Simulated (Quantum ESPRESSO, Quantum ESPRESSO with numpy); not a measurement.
# GaAs (3C polytype, cell built by hand): Seebeck coefficient, 300 K against p-type doping, fitted and tested on a withheld row

System: GaAs (3C polytype, cell built by hand), 1 Ga and 1 As in the cell, space group F-43m. Cell as run: a = 3.999, b = 3.999, c = 3.999 Å, angles 60.0, 60.0, 60.0°, 2 atoms. From the study “Carriers in GaAs (3C polytype, cell built by hand)”.

Method: DFT PBEsol, scalar-relativistic, plane waves, GBRV ultrasoft pseudopotentials (Quantum ESPRESSO 7.5). Settings shared by all rows: cutoff 45 Ry. The valence top is 3-fold degenerate, so holes have several branches whose masses depend on direction. Spin–orbit coupling, left out here, would split a branch off, which lowers the hole density of states and the p-type Seebeck coefficient. Semilocal functionals usually give gaps that are too small, and light masses that are too light along with them. Spin–orbit coupling is left out, which can shift and split bands of the heavier elements. The cell was built by hand with ideal stacking and relaxed free-standing, without a substrate.

Mean of the diagonal.

Results; the value marked ? is withheld:

| p-type doping (cm⁻³) | Seebeck coefficient, 300 K (μV/K) |
| --- | --- |
| 1.000e17 | 735.9 |
| 1.000e18 | 538.2 |
| 3.000e18 | ? |
| 1.000e19 | 342.2 |
| 3.000e19 | 252.4 |
| 1.000e20 | 158.9 |
| 3.000e20 | 79.5 |
| 1.000e21 | 36.9 |

**Question.** Fit the rows given and predict the Seebeck coefficient, 300 K at p-type doping = 3.000e18 cm⁻³.

**Law.** For a non-degenerate semiconductor the Seebeck coefficient moves by (k/e) ln 10 = 198 μV/K for each decade of carriers, a straight line in log10 n. Only rows with |S| over 200 μV/K (a picked bound, near the onset of degeneracy) and past any maximum of |S| are used. In symbols, S = c0 + c1 log10 n, with Seebeck coefficient, 300 K in μV/K.

**Fit.** Least squares on 4 rows: the means are 18.3693 for log10 n and 467.175 for the value; the sums about the means are Sxx = 3.63615 and Sxy = -710.923. So c1 = Sxy/Sxx = -195.515 and c0 = 467.175 − c1 × 18.3693 = 4058.65.

| p-type doping (cm⁻³) | log10 n | computed | fit | computed − fit |
| --- | --- | --- | --- | --- |
| 1.000e17 | 17 | 735.9 | 734.90 | 1.00 |
| 1.000e18 | 18 | 538.2 | 539.38 | -1.18 |
| 1.000e19 | 19 | 342.2 | 343.87 | -1.67 |
| 3.000e19 | 19.477 | 252.4 | 250.60 | 1.80 |

The slope is -196 μV/K a decade, 99 % of the non-degenerate 198.

**Prediction.** At p-type doping = 3.000e18 cm⁻³, log10 n = 18.477, so the law predicts 446.12 μV/K. The computed value is 444.1 μV/K, 2.02 below the prediction (0.5 % of it). The row lies between fitted rows, so this is an interpolation. The miss is 1.4 times the rms residual of the fit, 1.45.

Wall times in the study that this comes from, which may hold more runs than are used here (Quantum ESPRESSO's pw.x, PBEsol, GaAs, 2 atoms, cutoff 45 Ry), all on 4 MPI ranks of Arm Neoverse V2, shared host:

| run | k-mesh | dense mesh | runs | wall time |
| --- | --- | --- | --- | --- |
| SCF | 6×6×6 | – | 1 | 3.5 s |
| cell relaxation | 10×10×10 | – | 1 | 30 s |
| SCF | 10×10×10 | – | 1 | 10 s |
| states at fixed density | 18×18×18 | 18×18×18 | 1 | 21 s |
| bands at fixed density | – | – | 4 | 3.4 to 27 s each |

Each time is that of one step. Some steps read the files of earlier runs, which need not all be listed here.

[Hosts, paths, dates, database ids (printed as entryN), source tags and the programs' standing remarks are cut or masked in the printed files.]
